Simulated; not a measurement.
## I(V) of Cr(100) / 1 layer LiF / Pd(100)

How much leaks through the barrier in Cr(100) / 1 layer LiF / Pd(100)?

Calculated with an electronic-structure code; plane-wave DFT, PBE+D3(BJ), PAW files; relaxation of a short slab with its lowest layers held; PAW set soft_1, in the first sound run; inputs show where later runs differ.

## 1. The starting structure

The cell holds 10 atoms: 4 Cr, 1 F, 1 Li and 4 Pd. Its edges and angles: a = 2.884 Å, b = 2.884 Å, c = 30.433 Å, α = 90.0°, β = 90.0°, γ = 90.0°. It derives from LiF and Cr and Pd. Vacuum lies along c.

## 2. Relaxing the junction's middle

The distances at the junction aren't known in advance. A short slab of four layers a side finds them cheaply; its lowest layers are held. D3(BJ) dispersion is added in case the barrier binds weakly; it also acts between the metal's atoms, where it tends to overbind.

input.yaml reads:

```yaml
crystal:
  lattice:
    - [2.8839, 0.0, 0.0]
    - [0.0, 2.8839, 0.0]
    - [0.0, 0.0, 30.4332605732]
  atoms:
    - { symbol: Cr, position: [0.5, 0.5, 0.1971527167] }
    - { symbol: Cr, position: [0.0, 0.0, 0.2445334433] }
    - { symbol: Cr, position: [0.5, 0.5, 0.29191417] }
    - { symbol: Cr, position: [0.0, 0.0, 0.3392948966] }
    - { symbol: F, position: [0.0, 0.0, 0.4345853764] }
    - { symbol: Li, position: [0.5, 0.5, 0.4345853764] }
    - { symbol: Pd, position: [0.0, 0.0, 0.5298758561] }
    - { symbol: Pd, position: [0.5, 0.5, 0.5880075457] }
    - { symbol: Pd, position: [0.0, 0.0, 0.6461392353] }
    - { symbol: Pd, position: [0.5, 0.5, 0.704270925] }
kpoints:
  mp_grid: { grid: [9, 9, 1] }
hamiltonian:
  xc: pbe
  dispersion: d3bj
  pseudopotentials: { kind: paw, paw: { folder: soft_1 } }
scf:
  occupations: { method: fermi_dirac, width: 0.1 }
relax:
  f_tol: 0.03
  max_steps: 80
  constraints: [{ sites: [0, 1] }]
output:
  write_potential: true
  write_density: true
  volumetric_format: npy
```

On the command line:

```console
$ dft run input.yaml --threads 4 --pin off --max-ram 15360MiB --backend cpu --events-out ev --progress --plain --runs-dir out
```

Numbers of over 12 decimals in the logs are rounded to 6 here.

The log of the run:

```text
Engine: dft, aarch64-unknown-linux-gnu
Pseudopotentials: kind: paw
Pseudopotential: Cr, paw, valence charge 14, recommended cutoff 420 eV (normal), soft_1/Cr.paw
Pseudopotential: F, paw, valence charge 7, recommended cutoff 420 eV (normal), soft_1/F.paw
Pseudopotential: Li, paw, valence charge 3, recommended cutoff 420 eV (normal), soft_1/Li.paw
Pseudopotential: Pd, paw, valence charge 18, recommended cutoff 420 eV (normal), soft_1/Pd.paw
Functional definition: PBE
  parameter kappa = 0.804
  parameter beta = 0.066725
  exchange = pbe_x(kappa = kappa, mu = beta*pi^2/3)
  correlation = pbe_c(beta = beta)
Crystal: 10 atoms, lattice volume = 253.110 Å³
Basis set: ecut = 420 eV, 4929 PW (Γ), exchange–correlation on 40×40×432 points (8 copies of the dense FFT grid, shifted against one another)
Bands: 83, of which v1, the nominal top of the filled ones, is band 69 counted from 1 (68 counted from 0)
Symmetry: 8 space group operations
Space group: P4mm (ITA 99), of the structure as read, at distance tolerance 6.3e-5 Å
k-points: 15 of 81
Non-local potential: Cr, projectors of the file, l = 0: 3, l = 1: 2, l = 2: 3, l = 3: 1
Non-local potential: F, projectors of the file, l = 0: 2, l = 1: 2, l = 2: 1
Non-local potential: Li, projectors of the file, l = 0: 3, l = 1: 2, l = 2: 1
Non-local potential: Pd, projectors of the file, l = 0: 2, l = 1: 2, l = 2: 2, l = 3: 1
PAW form: soft (Blöchl's): semilocal exchange-correlation on the pseudo side does not see the compensation charge
PAW one-centre angular grid: Cr, 590 points (default); XC on 64 Gauss nodes
PAW one-centre angular grid: F, 110 points (default); XC on 64 Gauss nodes
PAW one-centre angular grid: Li, 110 points (default); XC on 96 Gauss nodes
PAW one-centre angular grid: Pd, 590 points (default); XC on 64 Gauss nodes
Initial density: superposition of atomic densities (neutral atoms: chi_scale 0, normalization atom)
Initial wavefunctions: pseudopotential atomic-orbital guess
Functional: x = pbe(κ = 0.804, μ = 0.219515), c = pbe(β = 0.066725)
SCF iter   1: F=—  HF=-42444.938359 eV  |F-HF|=—  |Δ(HF+E_count)|=         —  Δρ=2.72e-1  dr2=6.53e3  ethr=3.10e-3  ⟨swp⟩=7.5  Hψ=4783  notcnv=0
preconditioner: auto → LDOS  [metal: Δε(μ)=0.014 eV  Ē_g=4.397 eV  σ=0.100 eV  W_gap=0.04  n_scr=66 (ndim 8)  ℏωp=19.5 eV  f_vac=0.394  D(μ)=20.28/eV (n_scr^D=244)  β→1.0]
SCF iter   2: F=—  HF=-42440.143817 eV  |F-HF|=—  |Δ(HF+E_count)|=    4.79e0  Δρ=2.16e-1  dr2=2.03e2  ethr=3.10e-3  ⟨swp⟩=3.8  Hψ=3693  notcnv=0
SCF iter   3: F=—  HF=-42417.079883 eV  |F-HF|=—  |Δ(HF+E_count)|=    2.31e1  Δρ=5.10e-2  dr2=6.14e1  ethr=3.10e-3  ⟨swp⟩=3.1  Hψ=3292  notcnv=0  defer=5
SCF iter   4: F=—  HF=-42416.660492 eV  |F-HF|=—  |Δ(HF+E_count)|=   4.19e-1  Δρ=1.49e-2  dr2=3.88e0  ethr=3.10e-3  ⟨swp⟩=2.3  Hψ=2127  notcnv=0  defer=1
SCF iter   5: F=—  HF=-42416.689782 eV  |F-HF|=—  |Δ(HF+E_count)|=   2.93e-2  Δρ=4.30e-3  dr2=5.96e-1  ethr=2.81e-3  ⟨swp⟩=2.0  Hψ=1370  notcnv=0  defer=1
SCF iter   6: F=—  HF=-42416.695132 eV  |F-HF|=—  |Δ(HF+E_count)|=   5.35e-3  Δρ=2.36e-3  dr2=2.00e-2  ethr=4.32e-4  ⟨swp⟩=2.0  Hψ=1596  notcnv=0  defer=1
SCF iter   7: F=—  HF=-42416.695098 eV  |F-HF|=—  |Δ(HF+E_count)|=   3.36e-5  Δρ=9.33e-4  dr2=5.24e-3  ethr=1.45e-5  ⟨swp⟩=2.0  Hψ=1719  notcnv=0  defer=1
SCF iter   8: F=—  HF=-42416.695567 eV  |F-HF|=—  |Δ(HF+E_count)|=   4.69e-4  Δρ=5.30e-4  dr2=2.33e-3  ethr=3.80e-6  ⟨swp⟩=1.5  Hψ=1442  notcnv=0  defer=1
SCF iter   9: F=—  HF=-42416.695586 eV  |F-HF|=—  |Δ(HF+E_count)|=   1.94e-5  Δρ=2.00e-4  dr2=1.51e-4  ethr=1.69e-6  ⟨swp⟩=1.5  Hψ=1311  notcnv=0  defer=1
SCF iter  10: F=—  HF=-42416.695607 eV  |F-HF|=—  |Δ(HF+E_count)|=   2.04e-5  Δρ=8.84e-5  dr2=4.86e-5  ethr=1.09e-7  ⟨swp⟩=2.0  Hψ=1730  notcnv=0  defer=1
SCF iter  11: F=-42416.695607 eV  HF=-42416.695612 eV  |F-HF|=5.68e-6  |Δ(HF+E_count)|=   5.74e-6  Δρ=4.87e-5  dr2=8.44e-6  ethr=1.63e-8  ⟨swp⟩=11.6  Hψ=11254  notcnv=0
SCF 1 converged in 11 iterations: F = -42416.695607 eV  dr2 = 8.44e-6
  greatest PAW one-centre occupation: 1.000 electrons in one spin orbital (limit 2), on the Cr atom at site 1 (counted from 0), in its partial waves of l = 0
relax step   1: F+E_penalty+E_count = -42416.69560680 eV  Δ(F+E_penalty+E_count) = +0.000e0 eV  max|allowed force component| = 1.233e0 eV/Å  Δτ_max = 0.0000 Å  (11 SCF iters, dr2 threshold 2.25e-5 eV, accepted)
Initial density: handed on by an earlier stage of this run
Initial wavefunctions: those handed on with the density
iter 1 solved again at ethr=4.64e-4 eV; its pass at ethr=3.10e-3 eV (dr2=6.41e-1 eV) is discarded
SCF iter   1: F=—  HF=-42416.994533 eV  |F-HF|=—  |Δ(HF+E_count)|=         —  Δρ=1.24e-2  dr2=6.42e-1  ethr=4.64e-4  ⟨swp⟩=1.0  Hψ=4475  notcnv=0  defer=1
preconditioner: auto → LDOS  [metal: Δε(μ)=0.013 eV  Ē_g=4.475 eV  σ=0.100 eV  W_gap=0.03  n_scr=66 (ndim 8)  ℏωp=19.8 eV  f_vac=0.399  D(μ)=14.97/eV (n_scr^D=166)  β→1.0]
SCF iter   2: F=—  HF=-42416.991520 eV  |F-HF|=—  |Δ(HF+E_count)|=   3.01e-3  Δρ=1.33e-2  dr2=6.93e-1  ethr=4.64e-4  ⟨swp⟩=2.3  Hψ=2045  notcnv=0  defer=1
SCF iter   3: F=—  HF=-42416.921892 eV  |F-HF|=—  |Δ(HF+E_count)|=   6.96e-2  Δρ=4.28e-3  dr2=8.61e-2  ethr=4.64e-4  ⟨swp⟩=2.0  Hψ=1971  notcnv=0  defer=1
SCF iter   4: F=—  HF=-42416.918370 eV  |F-HF|=—  |Δ(HF+E_count)|=   3.52e-3  Δρ=7.66e-4  dr2=6.71e-3  ethr=6.24e-5  ⟨swp⟩=1.1  Hψ=1363  notcnv=0  defer=1
SCF iter   5: F=—  HF=-42416.918418 eV  |F-HF|=—  |Δ(HF+E_count)|=   4.84e-5  Δρ=5.65e-4  dr2=9.69e-4  ethr=4.86e-6  ⟨swp⟩=2.0  Hψ=1718  notcnv=0  defer=1
SCF iter   6: F=—  HF=-42416.918369 eV  |F-HF|=—  |Δ(HF+E_count)|=   4.94e-5  Δρ=1.24e-4  dr2=5.06e-5  ethr=6.88e-8  ⟨swp⟩=11.2  Hψ=11663  notcnv=0
SCF iter   7: F=-42416.918366 eV  HF=-42416.918375 eV  |F-HF|=9.41e-6  |Δ(HF+E_count)|=   6.71e-6  Δρ=5.93e-5  dr2=1.84e-5  ethr=3.66e-8  ⟨swp⟩=11.4  Hψ=11155  notcnv=0
SCF 2 converged in 7 iterations: F = -42416.918366 eV  dr2 = 1.84e-5
  greatest PAW one-centre occupation: 1.000 electrons in one spin orbital (limit 2), on the Cr atom at site 2 (counted from 0), in its partial waves of l = 0
relax step   2: F+E_penalty+E_count = -42416.91836607 eV  Δ(F+E_penalty+E_count) = -2.228e-1 eV  max|allowed force component| = 7.994e-1 eV/Å  Δτ_max = 0.1943 Å  (7 SCF iters, dr2 threshold 9.50e-5 eV, accepted)
iter 1 solved again at ethr=1.84e-3 eV; its pass at ethr=3.10e-3 eV (dr2=2.54e0 eV) is discarded
SCF iter   1: F=—  HF=-42417.124367 eV  |F-HF|=—  |Δ(HF+E_count)|=         —  Δρ=1.45e-2  dr2=2.58e0  ethr=1.84e-3  ⟨swp⟩=1.0  Hψ=4228  notcnv=0
[...]
SCF 3 converged in 6 iterations: F = -42417.054218 eV  dr2 = 3.64e-5
relax step   3: F+E_penalty+E_count = -42417.05421788 eV  Δ(F+E_penalty+E_count) = -1.359e-1 eV  max|allowed force component| = 5.177e-1 eV/Å  Δτ_max = 0.1947 Å  (6 SCF iters, dr2 threshold 3.99e-5 eV, accepted)
[... from here on, the SCF cycles and remarks between the steps are left out ...]
relax step   4: F+E_penalty+E_count = -42417.17577908 eV  Δ(F+E_penalty+E_count) = -1.216e-1 eV  max|allowed force component| = 5.207e-1 eV/Å  Δτ_max = 0.1953 Å  (7 SCF iters, dr2 threshold 1.00e-4 eV, accepted)
relax step   5: F+E_penalty+E_count = -42417.29005394 eV  Δ(F+E_penalty+E_count) = -1.143e-1 eV  max|allowed force component| = 2.864e-1 eV/Å  Δτ_max = 0.1948 Å  (7 SCF iters, dr2 threshold 1.00e-4 eV, accepted)
relax step   6: F+E_penalty+E_count = -42417.38756125 eV  Δ(F+E_penalty+E_count) = -9.751e-2 eV  max|allowed force component| = 2.804e-1 eV/Å  Δτ_max = 0.1949 Å  (9 SCF iters, dr2 threshold 2.48e-5 eV, accepted)
relax step   7: F+E_penalty+E_count = -42417.47044352 eV  Δ(F+E_penalty+E_count) = -8.288e-2 eV  max|allowed force component| = 1.131e-1 eV/Å  Δτ_max = 0.1951 Å  (9 SCF iters, dr2 threshold 2.38e-5 eV, accepted)
relax step   8: F+E_penalty+E_count = -42417.53986533 eV  Δ(F+E_penalty+E_count) = -6.942e-2 eV  max|allowed force component| = 9.463e-2 eV/Å  Δτ_max = 0.1945 Å  (10 SCF iters, dr2 threshold 2.08e-6 eV, accepted)
relax step   9: F+E_penalty+E_count = -42417.58629684 eV  Δ(F+E_penalty+E_count) = -4.643e-2 eV  max|allowed force component| = 6.013e-2 eV/Å  Δτ_max = 0.1943 Å  (10 SCF iters, dr2 threshold 1.46e-6 eV, accepted)
relax step  10: F+E_penalty+E_count = -42417.61005943 eV  Δ(F+E_penalty+E_count) = -2.376e-2 eV  max|allowed force component| = 2.166e-1 eV/Å  Δτ_max = 0.1945 Å  (10 SCF iters, dr2 threshold 1.46e-6 eV, accepted)
relax step  11: F+E_penalty+E_count = -42417.61377667 eV  Δ(F+E_penalty+E_count) = -3.717e-3 eV  max|allowed force component| = 3.790e-2 eV/Å  Δτ_max = 0.0947 Å  (8 SCF iters, dr2 threshold 1.89e-5 eV, accepted)
SCF iter   1: F=—  HF=-42417.614860 eV  |F-HF|=—  |Δ(HF+E_count)|=         —  Δρ=1.64e-3  dr2=2.20e-2  ethr=1.72e-4  ⟨swp⟩=2.3  Hψ=2132  notcnv=0  defer=1
preconditioner: auto → LDOS  [metal: Δε(μ)=0.012 eV  Ē_g=4.777 eV  σ=0.100 eV  W_gap=0.03  n_scr=66 (ndim 8)  ℏωp=19.8 eV  f_vac=0.429  D(μ)=15.33/eV (n_scr^D=176)  β→1.0]
SCF iter   2: F=—  HF=-42417.614510 eV  |F-HF|=—  |Δ(HF+E_count)|=   3.50e-4  Δρ=9.82e-4  dr2=5.27e-3  ethr=1.59e-5  ⟨swp⟩=1.7  Hψ=1536  notcnv=0  defer=1
SCF iter   3: F=—  HF=-42417.614223 eV  |F-HF|=—  |Δ(HF+E_count)|=   2.87e-4  Δρ=6.01e-4  dr2=1.75e-3  ethr=3.82e-6  ⟨swp⟩=2.0  Hψ=1728  notcnv=0  defer=1
SCF iter   4: F=—  HF=-42417.614130 eV  |F-HF|=—  |Δ(HF+E_count)|=   9.33e-5  Δρ=1.12e-4  dr2=6.12e-5  ethr=1.27e-6  ⟨swp⟩=1.7  Hψ=1295  notcnv=0  defer=1
SCF iter   5: F=—  HF=-42417.614104 eV  |F-HF|=—  |Δ(HF+E_count)|=   2.58e-5  Δρ=2.87e-5  dr2=3.01e-6  ethr=4.43e-8  ⟨swp⟩=2.5  Hψ=1809  notcnv=0  defer=1
SCF iter   6: F=—  HF=-42417.614106 eV  |F-HF|=—  |Δ(HF+E_count)|=   1.27e-6  Δρ=1.78e-5  dr2=1.23e-6  ethr=2.18e-9  ⟨swp⟩=2.0  Hψ=1948  notcnv=0  defer=1
SCF iter   7: F=—  HF=-42417.614106 eV  |F-HF|=—  |Δ(HF+E_count)|=   3.96e-7  Δρ=1.08e-5  dr2=5.07e-7  ethr=8.92e-10  ⟨swp⟩=1.4  Hψ=1320  notcnv=0  defer=1
SCF iter   8: F=—  HF=-42417.614106 eV  |F-HF|=—  |Δ(HF+E_count)|=   1.39e-7  Δρ=5.33e-6  dr2=1.67e-7  ethr=3.67e-10  ⟨swp⟩=1.9  Hψ=1564  notcnv=0  defer=1
SCF iter   9: F=-42417.614106 eV  HF=-42417.614106 eV  |F-HF|=1.43e-9  |Δ(HF+E_count)|=   4.67e-8  Δρ=2.26e-6  dr2=2.86e-8  ethr=7.25e-11  ⟨swp⟩=9.5  Hψ=8268  notcnv=0
SCF 12 converged in 9 iterations: F = -42417.614106 eV  dr2 = 2.86e-8
relax step  12: F+E_penalty+E_count = -42417.61410624 eV  Δ(F+E_penalty+E_count) = -3.296e-4 eV  max|allowed force component| = 7.510e-3 eV/Å  Δτ_max = 0.0113 Å  (9 SCF iters, accepted)
NSCF: frozen V_eff on 15 k-points
the band table was solved once a step of the walk had ended and its energy, with any forces and stress, was formed, with the checks that follow a solve (5076 applications of the Hamiltonian). They found nothing against the state; the energy, forces and stress were not computed again (output.eigenvalues in the input reference)
WARN: The output density's exchange-correlation potential varies sharply where the density is thin. Do not read a vacuum level from v_tot or v_xc, or from such a field of the output density. On a cell that repeats whose density bears no net charge and no dipole along the vacuum's axis use v_es (v_loc + v_h of the components); under efield.dipole_correction with no amplitude use v_es + v_field, which holds any externa [...]
SCF converged after 9 iterations
Free energy (F): -42417.614106 eV
Harris-Foulkes:  -42417.614106 eV  (|F-HF|=1.43e-9)
Internal energy: -42417.122428 eV  (E = F + TS)
E sigma→0 (E₀):  -42417.368267 eV
Entropy (-TS):   -0.491678 eV (-49.168 meV/atom)
Fermi energy:    6.277331 eV
--- Per-component energies (eV) ---
  E_band       = -2912.962655
  E_kinetic    = 3215.289954
  E_local      = -224107.154734  (includes V_loc(G=0)·N_el)
  E_nonlocal   = 1724.348395
  E_hartree    = 110265.884502
  E_xc         = -1098.202874
  E_vxc        = -1393.511792  (∫ρ·V_xc dr)
  E_paw        = -20351.154343  (= ΣΔE_a)
  E_vpaw       = -2883.715444  (= ΣTr[D̂ρ^β])
  E_aug_tail   = 0.005156  (compensation charges beyond the density's cutoff)
  E_ewald      = 87937.633032
  E_disp       = -3.771516  (pairwise vdW)
  E_smearing   = -0.491678  (= −TS)
  E_closure    = -0.000000  (closes the sum)
  Σ components = -42417.614106   (vs F -42417.614106, Δ=0.00e0)
--- Forces (eV/Å), atoms counted from 1 ---
  atom   1  Cr    -0.00000000     0.00000000     1.76102740
  atom   2  Cr    -0.00000000     0.00000000    -1.76815391
  atom   3  Cr     0.00000000     0.00000000     0.00751000
  atom   4  Cr     0.00000000     0.00000000    -0.00691375
  atom   5  F      0.00000000     0.00000000     0.00603813
  atom   6  Li    -0.00000000     0.00000000    -0.00139722
  atom   7  Pd     0.00000000     0.00000000     0.00171691
  atom   8  Pd     0.00000000     0.00000000     0.00226362
  atom   9  Pd    -0.00000000     0.00000000    -0.00207570
  atom  10  Pd    -0.00000000     0.00000000    -0.00007756
  max |Σ_I F_I| component: 6.21e-5 eV/Å
--- Band table (eV; the first three rows and the last of 15) ---
  k-point 0: bands = [... 65 lower, 5.9135, 5.9308, 6.0302, 6.0302, 6.1259, 6.2173, 6.3115, 6.3115, ... 10 higher]
  k-point 1: bands = [... 65 lower, 5.7621, 5.9043, 6.0667, 6.1172, 6.1450, 6.1636, 6.3216, 6.3777, ... 10 higher]
  k-point 2: bands = [... 65 lower, 5.6868, 5.8028, 6.0722, 6.1417, 6.1854, 6.2455, 6.3884, 6.7019, ... 10 higher]
  k-point 14: bands = [... 65 lower, 6.3302, 6.4819, 7.1236, 7.2230, 7.3395, 7.4898, 7.5859, 7.7074, ... 10 higher]
--- Relaxed structure (12 steps of the walk, 12 accepted, 0 SCFs on fresh bases) ---
  F+E_penalty+E_count = -42417.61410624 eV   max|allowed force component| = 7.510e-3 eV/Å
  atoms:
    - { symbol: Cr, position: [0.5, 0.5, 0.1971527167] }
    - { symbol: Cr, position: [0.0, 0.0, 0.244533] }
    - { symbol: Cr, position: [0.5, 0.5, 0.292763] }
    - { symbol: Cr, position: [0, 0.0, 0.333711] }
    - { symbol: F, position: [0, 0.0, 0.398596] }
    - { symbol: Li, position: [0.5, 0.5, 0.419425] }
    - { symbol: Pd, position: [0, 0.0, 0.491038] }
    - { symbol: Pd, position: [0.5, 0.5, 0.550513] }
    - { symbol: Pd, position: [0, 0.0, 0.609868] }
    - { symbol: Pd, position: [0.5, 0.5, 0.669072] }
```

Elapsed: 2.1 min, on 4 threads of Arm Neoverse V1, shared host; peak memory 0.88 GiB; 8.1 min of CPU time.

This run has no spin polarisation, although Cr can carry a moment.

Relaxation path:

```
step  energy less that of the first step (eV)  largest force component (eV/Å)
   1                                   0.0000                          1.2329
   2                                  -0.2228                          0.7994
   3                                  -0.3586                          0.5177
   4                                  -0.4802                          0.5207
   5                                  -0.5944                          0.2864
   6                                  -0.6920                          0.2804
   7                                  -0.7748                          0.1131
   8                                  -0.8443                          0.0946
   9                                  -0.8907                          0.0601
  10                                  -0.9145                          0.2166
  11                                  -0.9182                          0.0379
  12                                  -0.9185                          0.0075
```

Forces are held to the 8 operations that the run works with; a distortion that breaks them can't arise in this run.

The atoms that moved most (Å):

```
atom     dx     dy      dz  length
 Pd7  0.000  0.000  -1.182   1.182
 Pd8  0.000  0.000  -1.141   1.141
 Pd9  0.000  0.000  -1.104   1.104
  F5  0.000  0.000  -1.095   1.095
Pd10  0.000  0.000  -1.071   1.071
 Li6  0.000  0.000  -0.461   0.461
 Cr4  0.000  0.000  -0.170   0.170
 Cr3  0.000  0.000   0.026   0.026
```

Numbers from this step:

```yaml
free_energy: -42417.6141 eV
energy_at_zero_smearing: -42417.3683 eV
fermi_energy: 6.277 eV
```

One spacing between layers goes from 2.90 Å at the start to 1.97 Å. The largest force component on a free atom ends at 0.0075 eV/Å, under the tolerance of 0.03, after 12 steps.

(Continued in part 2 of 2.)

[Logs are printed without paths, hosts, clocks, repeated set-up lines and the standing remarks that a program may print on its own settings, such as how far it seeks lower states.]

[Hosts, paths, dates, database ids (printed as entryN), source tags and the programs' standing remarks are cut or masked in the printed files.]
